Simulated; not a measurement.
# Graphene with a substitutional Mn in every 18 sites: bands and core levels, part 2 of 6

Aim: core-level components, unfolded bands and work function of graphene with a substitutional Mn in every 18 sites.

DFT, LDA, plane-wave PAW, default files, scalar-relativistic.

So far, work function, upper face (eV): step 2 (the plain sheet) 4.56.

### Step 3. Relaxing the atoms

System of this step: MnC17. The cell holds 18 atoms: 1 Mn and 17 C. Cell: a = 7.401 Å, b = 7.401 Å, c = 14.630 Å, α = 90.0°, β = 90.0°, γ = 120.0°. It derives from C. How the cell was made: modified sheet; atom substituted; group: Mn. Vacuum lies along c.

The cut or typed positions aren't at rest, and spectra shift with geometry, so the relaxation comes first. A dipole correction cancels the field between unlike faces.

input.yaml

```yaml
crystal:
  lattice:
    - [7.401, 0.0, 0.0]
    - [-3.7005, 6.4094540134, 0.0]
    - [0.0, 0.0, 14.6303606552]
  atoms:
    - { symbol: Mn, position: [0.555318995, 0.109861923, 0.521542895], spin: 4.0 }
    - { symbol: C, position: [0.449080464, 0.890964376, 0.481409496], spin: 0.3 }
    - { symbol: C, position: [0.112321416, 0.224670504, 0.481196486] }
    - { symbol: C, position: [0.778377659, 0.223656499, 0.481110673], spin: 0.3 }
    - { symbol: C, position: [0.557336557, 0.777476345, 0.48104504], spin: 0.3 }
    - { symbol: C, position: [0.44644301, 0.222170858, 0.48094457], spin: 0.3 }
    - { symbol: C, position: [0.108295058, 0.88579815, 0.480325686] }
    - { symbol: C, position: [0.77649776, 0.554391559, 0.480318489] }
    - { symbol: C, position: [0.219315604, 0.777440209, 0.480182243], spin: 0.3 }
    - { symbol: C, position: [0.775855212, 0.887497961, 0.480145626] }
    - { symbol: C, position: [0.888829564, 0.445735012, 0.480046447], spin: 0.3 }
    - { symbol: C, position: [0.890924777, 0.780070189, 0.479878301] }
    - { symbol: C, position: [0.223159375, 0.442980436, 0.479876428] }
    - { symbol: C, position: [0.559722211, 0.445401623, 0.479847977], spin: 0.3 }
    - { symbol: C, position: [0.440743875, 0.555899729, 0.479506304] }
    - { symbol: C, position: [0.114472598, 0.559343966, 0.479200145] }
    - { symbol: C, position: [0.221642615, 0.112904543, 0.47879975], spin: 0.3 }
    - { symbol: C, position: [0.889673173, 0.110195903, 0.478457105], spin: 0.3 }
magnetization:
  spin_polarized: true
kpoints:
  mp_grid: { grid: [6, 6, 1] }
scf:
  occupations: { method: fermi_dirac, width: 0.03 }
  n_extra_bands: 14
hamiltonian:
  xc: lda
  pseudopotentials: { kind: paw }
output:
  forces: true
  write_potential: true
  volumetric_format: []
efield:
  axis: 3
  dipole_correction: true
relax:
  f_tol: 0.03
  max_steps: 45
```

Launch:

```console
$ dft run input.yaml --threads 8 --pin off --max-ram 12288MiB --backend cpu --events-out ev --progress --plain --runs-dir out
```

Numbers of over 12 decimals in the logs are rounded to 6 here.

The program printed:

```text
Warning: the band count 56 (scf.n_extra_bands) hosts the net moment |M| = 6.7000 μB (N_el = 83) but caps the reachable moment at 2·n_bands − N_el = 29.0000 μB, below the 63 bands that the automatic rule leaves for it — a moment growing past the seed, or the majority channel's smearing tail, pins there with fewer empty majority states than that count leaves; raise or omit scf.n_extra_bands unless the cap is intended
[...]
Crystal: 18 atoms, lattice volume = 694.011 Å³
Basis set: ecut = 420 eV, 13645 PW (Γ)
Bands: 56, of which v1, the nominal top of the filled ones, is band 42 counted from 1 (41 counted from 0)
Symmetry: 1 space group operations
k-points: 20 of 36 (time reversal used)
[...]
Starting moments: Σ|m| = 6.7 μB on 10 of 18 sites
[...]
SCF iter   1: F=—  HF=-7887.099590 eV  |F-HF|=—  |Δ(HF+E_count)|=         —  Δρ=4.08e-2 (↑3.99e-2 ↓4.08e-2)  dr2=3.67e1  dr2_m=2.13e0  M=3.000 μB ∫|m|=3.558 μB  β_m=0.54  ethr=3.10e-3  p=0.000 e·Å  D=2.26e-8 V/Å  ΔV_dip=-0.00 eV  dr2_dipole=6.79e-2  V_vac-E_F(+/−)=5.81/5.81 eV  ⟨swp⟩=15.7  Hψ=14659  notcnv=0  defer=4
[...]
efield: sawtooth ramp at fractional position 0.9500 (placed from the atoms, in the widest stretch of the axis that holds none; the zero of the levels goes with the place), width 0.1000; the density the first Hamiltonian is built on has a dipole p = 0.000 e·Å; the dipole correction subtracts the counter field D = 2.26e-8 V/Å, which shifts the + side's vacuum level by -0.00 eV against the − side's; the planar-averaged density in the ramp window peaks in size at 1.9e-7 e/Å³
[...]
spin=Collinear: Resta preconditioning applied to the charge; magnetization (m = ρ↑ − ρ↓) channel mixes plain (no charge-response kernel on spin).
SCF iter   2: F=—  HF=-7915.169181 eV  |F-HF|=—  |Δ(HF+E_count)|=    2.81e1  Δρ=2.59e-2 (↑1.87e-2 ↓2.59e-2)  dr2=1.16e1  dr2_m=4.75e-1  M=3.000 μB ∫|m|=3.636 μB  β_m=1.00  ethr=3.10e-3  p=0.138 e·Å  D=3.60e-2 V/Å  ΔV_dip=-0.53 eV  dr2_dipole=4.12e-3  V_vac-E_F(+/−)=4.75/5.27 eV  ⟨swp⟩=3.4  Hψ=5055  notcnv=0  defer=275  κ⁻¹=1.0e0(r=1)
[...]
SCF iter   4: F=—  HF=-7957.282395 eV  |F-HF|=—  |Δ(HF+E_count)|=    1.53e1  Δρ=6.12e-3 (↑6.05e-3 ↓6.12e-3)  dr2=8.07e-1  dr2_m=3.70e-2  M=2.915 μB ∫|m|=3.553 μB  β_m=0.30  ethr=3.10e-3  p=0.096 e·Å  D=2.50e-2 V/Å  ΔV_dip=-0.37 eV  dr2_dipole=2.31e-4  V_vac-E_F(+/−)=4.18/4.55 eV  ⟨swp⟩=3.2  Hψ=4335  notcnv=0  defer=262
density mixer auto → msr1: gapped (density of states about μ 0.22 of a free-electron gas's, 80 screened modes)
SCF iter   5: F=—  HF=-7961.648530 eV  |F-HF|=—  |Δ(HF+E_count)|=    4.37e0  Δρ=4.52e-3 (↑3.40e-3 ↓4.52e-3)  dr2=9.23e-2  dr2_m=6.14e-2  M=2.610 μB ∫|m|=3.237 μB  β_m=0.62  ethr=9.72e-4  p=0.081 e·Å  D=2.12e-2 V/Å  ΔV_dip=-0.31 eV  dr2_dipole=5.72e-4  V_vac-E_F(+/−)=4.23/4.54 eV  ⟨swp⟩=5.7  Hψ=4820  notcnv=0  defer=256
[...]
SCF iter  15: F=-7962.344349 eV  HF=-7962.344349 eV  |F-HF|=2.25e-8  |Δ(HF+E_count)|=   1.15e-6  Δρ=2.22e-6 (↑1.97e-6 ↓2.22e-6)  dr2=5.28e-8  dr2_m=9.65e-9  M=0.998 μB ∫|m|=1.373 μB  ethr=1.97e-9  p=0.236 e·Å  D=6.16e-2 V/Å  ΔV_dip=-0.90 eV  dr2_dipole=3.16e-10  V_vac-E_F(+/−)=3.85/4.75 eV  ⟨swp⟩=8.5  Hψ=17115  notcnv=0
SCF 1 converged in 15 iterations: F = -7962.344349 eV  dr2 = 5.28e-8
[...]
relax step   1: F+E_penalty+E_count = -7962.34434938 eV  Δ(F+E_penalty+E_count) = +0.000e0 eV  max|allowed force component| = 1.122e1 eV/Å  Δτ_max = 0.0000 Å  (15 SCF iters, dr2 threshold 2.25e-5 eV, accepted)
[...]
Starting moments: Σ|m| = 6.7 μB on 10 of 18 sites; this step starts from the density that it was given
[...]
iter 1 solved again at ethr=1.03e-3 eV; its pass at ethr=3.10e-3 eV (dr2=8.55e-1 eV) is discarded
SCF iter   1: F=—  HF=-7963.773552 eV  |F-HF|=—  |Δ(HF+E_count)|=         —  Δρ=1.48e-2 (↑1.32e-2 ↓1.48e-2)  dr2=8.60e-1  dr2_m=1.03e0  M=0.954 μB ∫|m|=1.378 μB  β_m=1.00  ethr=1.03e-3  p=0.236 e·Å  D=6.16e-2 V/Å  ΔV_dip=-0.90 eV  dr2_dipole=6.48e-3  V_vac-E_F(+/−)=4.00/4.90 eV  ⟨swp⟩=1.4  Hψ=12561  notcnv=0  defer=218
efield: sawtooth ramp at fractional position 0.9500 (handed on by an earlier solve), width 0.1000; the density the first Hamiltonian is built on has a dipole p = 0.236 e·Å; the dipole correction subtracts the counter field D = 6.16e-2 V/Å, which shifts the + side's vacuum level by -0.90 eV against the − side's; the planar-averaged density in the ramp window peaks in size at 4.3e-7 e/Å³
[...]
spin=Collinear: LDOS preconditioning applied to the charge; magnetization (m = ρ↑ − ρ↓) channel mixes plain (no charge-response kernel on spin).
SCF iter   2: F=—  HF=-7964.200534 eV  |F-HF|=—  |Δ(HF+E_count)|=   4.27e-1  Δρ=3.70e-3 (↑3.70e-3 ↓3.33e-3)  dr2=3.06e-1  dr2_m=2.86e-3  M=0.968 μB ∫|m|=1.386 μB  β_m=0.31  ethr=1.03e-3  p=0.228 e·Å  D=5.93e-2 V/Å  ΔV_dip=-0.87 eV  dr2_dipole=8.37e-4  V_vac-E_F(+/−)=3.97/4.84 eV  ⟨swp⟩=3.1  Hψ=4377  notcnv=0  defer=243
density mixer auto → msr1: a metal under ldos (density of states about μ 0.64 of a free-electron gas's, 80 screened modes)
SCF iter   3: F=—  HF=-7964.219438 eV  |F-HF|=—  |Δ(HF+E_count)|=   1.89e-2  Δρ=2.78e-3 (↑2.78e-3 ↓2.07e-3)  dr2=1.42e-1  dr2_m=8.23e-3  M=0.987 μB ∫|m|=1.412 μB  β_m=0.50  ethr=3.68e-4  p=0.235 e·Å  D=6.13e-2 V/Å  ΔV_dip=-0.90 eV  dr2_dipole=1.95e-4  V_vac-E_F(+/−)=3.90/4.79 eV  ⟨swp⟩=2.7  Hψ=2615  notcnv=0  defer=242
[...]
SCF iter   8: F=-7964.238669 eV  HF=-7964.238656 eV  |F-HF|=1.24e-5  |Δ(HF+E_count)|=   5.00e-6  Δρ=1.61e-5 (↑1.61e-5 ↓1.10e-5)  dr2=3.94e-6  dr2_m=1.67e-7  M=1.000 μB ∫|m|=1.464 μB  ethr=5.11e-8  p=0.267 e·Å  D=6.95e-2 V/Å  ΔV_dip=-1.02 eV  dr2_dipole=2.31e-9  V_vac-E_F(+/−)=3.68/4.69 eV  ⟨swp⟩=9.4  Hψ=18126  notcnv=0
SCF 2 converged in 8 iterations: F = -7964.238669 eV  dr2 = 3.94e-6
[...]
relax step   2: F+E_penalty+E_count = -7964.23866888 eV  Δ(F+E_penalty+E_count) = -1.894e0 eV  max|allowed force component| = 7.029e0 eV/Å  Δτ_max = 0.1232 Å  (8 SCF iters, dr2 threshold 1.00e-4 eV, accepted)
[...]
SCF iter   2: F=—  HF=-7965.028923 eV  |F-HF|=—  |Δ(HF+E_count)|=   7.47e-1  Δρ=5.74e-3 (↑4.97e-3 ↓5.74e-3)  dr2=4.34e-1  dr2_m=9.40e-3  M=1.006 μB ∫|m|=1.564 μB  β_m=1.00  ethr=1.62e-3  p=0.225 e·Å  D=5.86e-2 V/Å  ΔV_dip=-0.86 eV  dr2_dipole=6.99e-3  V_vac-E_F(+/−)=3.65/4.51 eV  ⟨swp⟩=3.0  Hψ=4407  notcnv=0  defer=269  κ⁻¹=1.0e0(r=1)
density mixer auto → broyden: gapped, with many states about μ (density of states about μ 0.62 of a free-electron gas's, 80 screened modes)
SCF iter   3: F=—  HF=-7965.202831 eV  |F-HF|=—  |Δ(HF+E_count)|=   1.74e-1  Δρ=2.55e-3 (↑2.53e-3 ↓2.55e-3)  dr2=7.85e-2  dr2_m=4.74e-3  M=1.021 μB ∫|m|=1.604 μB  β_m=1.00  ethr=5.22e-4  p=0.260 e·Å  D=6.79e-2 V/Å  ΔV_dip=-0.99 eV  dr2_dipole=3.10e-4  V_vac-E_F(+/−)=3.60/4.59 eV  ⟨swp⟩=3.0  Hψ=4666  notcnv=0  defer=278  κ⁻¹=5.2e-2(r=2)
[...]
SCF iter  17: F=-7965.388190 eV  HF=-7965.388199 eV  |F-HF|=9.03e-6  |Δ(HF+E_count)|=   1.50e-5  Δρ=1.90e-5 (↑1.90e-5 ↓1.66e-5)  dr2=1.18e-5  dr2_m=1.31e-7  M=2.616 μB ∫|m|=3.070 μB  ethr=1.67e-8  p=0.204 e·Å  D=5.31e-2 V/Å  ΔV_dip=-0.78 eV  dr2_dipole=3.13e-7  V_vac-E_F(+/−)=3.79/4.56 eV  ⟨swp⟩=8.3  Hψ=17739  notcnv=0
SCF 3 converged in 17 iterations: F = -7965.388190 eV  dr2 = 1.18e-5
[...]
relax step   3: F+E_penalty+E_count = -7965.38819028 eV  Δ(F+E_penalty+E_count) = -1.150e0 eV  max|allowed force component| = 2.608e0 eV/Å  Δτ_max = 0.2000 Å  (17 SCF iters, dr2 threshold 1.00e-4 eV, accepted)
[...]
relax step   4: F+E_penalty+E_count = -7965.57346119 eV  Δ(F+E_penalty+E_count) = -1.853e-1 eV  max|allowed force component| = 7.150e-1 eV/Å  Δτ_max = 0.0964 Å  (9 SCF iters, dr2 threshold 1.00e-4 eV, accepted)
[...]
relax step   5: F+E_penalty+E_count = -7965.58692647 eV  Δ(F+E_penalty+E_count) = -1.347e-2 eV  max|allowed force component| = 4.551e-2 eV/Å  Δτ_max = 0.0281 Å  (7 SCF iters, dr2 threshold 3.84e-5 eV, accepted)
SCF iter   1: F=—  HF=-7965.587412 eV  |F-HF|=—  |Δ(HF+E_count)|=         —  Δρ=2.05e-4 (↑1.99e-4 ↓2.05e-4)  dr2=4.22e-4  dr2_m=9.69e-5  M=2.846 μB ∫|m|=3.320 μB  β_m=1.00  ethr=1.36e-5  p=0.243 e·Å  D=6.35e-2 V/Å  ΔV_dip=-0.93 eV  dr2_dipole=2.57e-7  V_vac-E_F(+/−)=3.66/4.58 eV  ⟨swp⟩=2.2  Hψ=4295  notcnv=0  defer=275
[...]
SCF iter  11: F=-7965.587099 eV  HF=-7965.587099 eV  |F-HF|=2.61e-8  |Δ(HF+E_count)|=   6.92e-9  Δρ=1.39e-6 (↑4.08e-7 ↓1.39e-6)  dr2=2.90e-8  dr2_m=1.90e-9  M=2.847 μB ∫|m|=3.321 μB  ethr=3.01e-12  p=0.244 e·Å  D=6.36e-2 V/Å  ΔV_dip=-0.93 eV  dr2_dipole=4.24e-10  V_vac-E_F(+/−)=3.65/4.58 eV  ⟨swp⟩=6.0  Hψ=13553  notcnv=0
SCF 6 converged in 11 iterations: F = -7965.587099 eV  dr2 = 2.90e-8
relax step   6: F+E_penalty+E_count = -7965.58709852 eV  Δ(F+E_penalty+E_count) = -1.720e-4 eV  max|allowed force component| = 2.975e-3 eV/Å  Δτ_max = 0.0040 Å  (11 SCF iters, accepted)
NSCF: frozen V_eff on 20 k-points
the band table was solved once a step of the walk had ended and its energy, with any forces and stress, was formed, with the checks that follow a solve (14634 applications of the Hamiltonian). They found nothing against the state; the energy, forces and stress were not computed again (output.eigenvalues in the input reference)
[...]
SCF converged after 11 iterations
Stability not checked: this state was not tested for a lower state beside it, because the mixer in use, unlike msr1, does not test its closes by its own steps (another_mixer; see scf.mixing.algorithm and scf.lower_state_search)
Magnetization: 2.8468 μB (42.9234 up, 40.0766 down)
Absolute magnetization: 3.3210 μB (∫|ρ↑−ρ↓|, with the PAW one-centre terms)
[...]
Per-site moments (μB) at R_I (Å): [(1.928307, 0.737825), (-0.037644, 0.578957), (-0.00693882, 0.583212), (-0.037639, 0.578949), (0.021077, 0.578957), (-0.037640, 0.578945), (0.00727913, 0.584561), (0.00727648, 0.584558), (0.021076, 0.578959), (0.00727848, 0.584561), (0.021074, 0.578955), (0.00757836, 0.584558), (0.019683, 0.586878), (0.021076, 0.578964), (-0.00693757, 0.583210), (-0.00693778, 0.583205), (0.021072, 0.578945), (0.021072, 0.578949)]
Free energy (F): -7965.587099 eV
[...]
Internal energy: -7965.578354 eV  (E = F + TS)
E sigma→0 (E₀):  -7965.582726 eV
Entropy (-TS):   -0.008744 eV (-0.486 meV/atom)
Fermi energy:    -1.326178 eV
Dipole field:    D = 0.063542 V/Å  (p = 0.243707 e·Å, saw-weighted, corrected)
Work function:   Φ+ = 3.6540 eV   Φ− = 4.5836 eV
Levels:          The Fermi level and band energies are counted from a zero that moves with the ramp; work functions are not
[...]
--- Forces (eV/Å), atoms counted from 1 ---
  atom   1  Mn    -0.00023098    -0.00059905    -0.00038205
  atom   2  C     -0.00024806    -0.00056264    -0.00220738
  atom   3  C     -0.00022968    -0.00045486    -0.00101128
  atom   4  C      0.00000182     0.00016797    -0.00104009
  atom   5  C     -0.00092022     0.00127422     0.00052299
  atom   6  C      0.00045866     0.00100197    -0.00128734
  atom   7  C     -0.00169693    -0.00087720     0.00171044
  atom   8  C      0.00007270     0.00228154     0.00139590
  atom   9  C      0.00121743     0.00164870     0.00037741
  atom  10  C      0.00196193    -0.00063923     0.00151298
  atom  11  C      0.00014601    -0.00232437     0.00058899
  atom  12  C     -0.00008803    -0.00003086    -0.00302204
  atom  13  C      0.00001779     0.00003873     0.00227813
  atom  14  C     -0.00020360    -0.00262511     0.00045065
  atom  15  C      0.00106340    -0.00027346    -0.00084586
  atom  16  C     -0.00107806    -0.00066286    -0.00083041
  atom  17  C      0.00137455     0.00114583     0.00038291
  atom  18  C     -0.00162166     0.00149527     0.00055139
  max |Σ_I F_I| component: 8.55e-4 eV/Å
--- Band table (eV; the first three rows and the last of 40) ---
  k-point 0 ↑: bands = [... 38 lower, -3.5174, -3.5174, -2.5866, -1.5867, -1.0518, -1.0516, -0.4402, 0.6270, ... 10 higher]
  k-point 1 ↑: bands = [... 38 lower, -3.5476, -3.5416, -2.6627, -2.1392, -1.3527, -0.4800, -0.1038, 0.4585, ... 10 higher]
  k-point 2 ↑: bands = [... 38 lower, -3.7449, -3.5635, -2.8826, -2.6919, -1.5953, 0.0461, 0.2008, 0.3496, ... 10 higher]
  k-point 19 ↓: bands = [... 38 lower, -3.7239, -2.8992, -1.2016, -1.0208, -0.3669, 0.1808, 0.9434, 1.0079, ... 10 higher]
--- Relaxed structure (6 steps of the walk, 6 accepted, 0 SCFs on fresh bases) ---
  F+E_penalty+E_count = -7965.58709852 eV   max|allowed force component| = 2.975e-3 eV/Å
  atoms:
    - { symbol: Mn, position: [0.556045, 0.111528, 0.552255] }
    - { symbol: C, position: [0.438119, 0.875708, 0.486871] }
    - { symbol: C, position: [0.111677, 0.222821, 0.474308] }
    - { symbol: C, position: [0.791771, 0.229352, 0.486816] }
    - { symbol: C, position: [0.556385, 0.776216, 0.477945] }
    - { symbol: C, position: [0.438109, 0.229347, 0.486833] }
    - { symbol: C, position: [0.110389, 0.888659, 0.477054] }
    - { symbol: C, position: [0.778800, 0.557072, 0.477047] }
    - { symbol: C, position: [0.220359, 0.776217, 0.477946] }
    - { symbol: C, position: [0.778797, 0.888658, 0.477052] }
    - { symbol: C, position: [0.891255, 0.447116, 0.477919] }
    - { symbol: C, position: [0.889330, 0.778131, 0.475254] }
    - { symbol: C, position: [0.222664, 0.444799, 0.474125] }
    - { symbol: C, position: [0.556388, 0.447113, 0.477928] }
    - { symbol: C, position: [0.444638, 0.555792, 0.474318] }
    - { symbol: C, position: [0.111685, 0.555795, 0.474314] }
    - { symbol: C, position: [0.220351, 0.111069, 0.477929] }
    - { symbol: C, position: [0.891249, 0.111069, 0.477921] }
```

The job ended after 5.5 min (8 threads of Arm Neoverse N1, shared host; peak memory 2.3 GiB).

Step by step:

```tsv
step	energy less that of the first step (eV)	largest force component (eV/Å)
1	0.0000	11.2181
2	-1.8943	7.0295
3	-3.0438	2.6081
4	-3.2291	0.7150
5	-3.2426	0.0455
6	-3.2428	0.0030
```

The atoms that moved most (Å):

```tsv
atom	dx	dy	dz	length
Mn1	-0.001	0.011	0.449	0.449
C6	-0.088	0.046	0.086	0.132
C2	-0.025	-0.098	0.080	0.129
C4	0.078	0.037	0.083	0.120
C3	0.002	-0.012	-0.101	0.101
C13	-0.010	0.012	-0.084	0.086
C15	0.029	-0.001	-0.076	0.081
C16	-0.007	-0.023	-0.071	0.075
```

Final coordinates:

```cif
data_structure
_symmetry_space_group_name_H-M 'P 1'
_symmetry_Int_Tables_number 1
_cell_length_a 7.4010
_cell_length_b 7.4010
_cell_length_c 14.6304
_cell_angle_alpha 90.000
_cell_angle_beta 90.000
_cell_angle_gamma 120.000
_cell_volume 694.01
loop_
_atom_site_label
_atom_site_type_symbol
_atom_site_fract_x
_atom_site_fract_y
_atom_site_fract_z
_atom_site_occupancy
Mn1 Mn 0.55604 0.11153 0.55225 1
C2 C 0.43812 0.87571 0.48687 1
C3 C 0.11168 0.22282 0.47431 1
C4 C 0.79177 0.22935 0.48682 1
C5 C 0.55639 0.77622 0.47794 1
C6 C 0.43811 0.22935 0.48683 1
C7 C 0.11039 0.88866 0.47705 1
C8 C 0.77880 0.55707 0.47705 1
C9 C 0.22036 0.77622 0.47795 1
C10 C 0.77880 0.88866 0.47705 1
C11 C 0.89126 0.44712 0.47792 1
C12 C 0.88933 0.77813 0.47525 1
C13 C 0.22266 0.44480 0.47413 1
C14 C 0.55639 0.44711 0.47793 1
C15 C 0.44464 0.55579 0.47432 1
C16 C 0.11168 0.55579 0.47431 1
C17 C 0.22035 0.11107 0.47793 1
C18 C 0.89125 0.11107 0.47792 1
```

This step gave:

```
free energy               : -7965.5871 eV
energy at zero smearing   : -7965.5827 eV
smearing term TS          : 0.008744 eV
Fermi energy              : -1.326 eV
magnetization             : 2.847 μB
absolute magnetization    : 3.321 μB
symmetry operations       : 1
work function, upper face : 3.654 eV
work function, lower face : 4.584 eV
```

The relaxation ends 180 meV an atom lower, with a largest force component of 0.0030 eV/Å.

(Part 2 of 6 ends here.)

[Logs are printed without paths, hosts, clocks, repeated set-up lines and the standing remarks that a program may print on its own settings, such as how far it seeks lower states.]

[Hosts, paths, dates, database ids (printed as entryN), source tags and the programs' standing remarks are cut or masked in the printed files.]

[Maps of the electrostatic potential energy from the program leave out the sawtooth potential of an applied field or a dipole correction, so their vacuum need not be flat; work functions include it.]
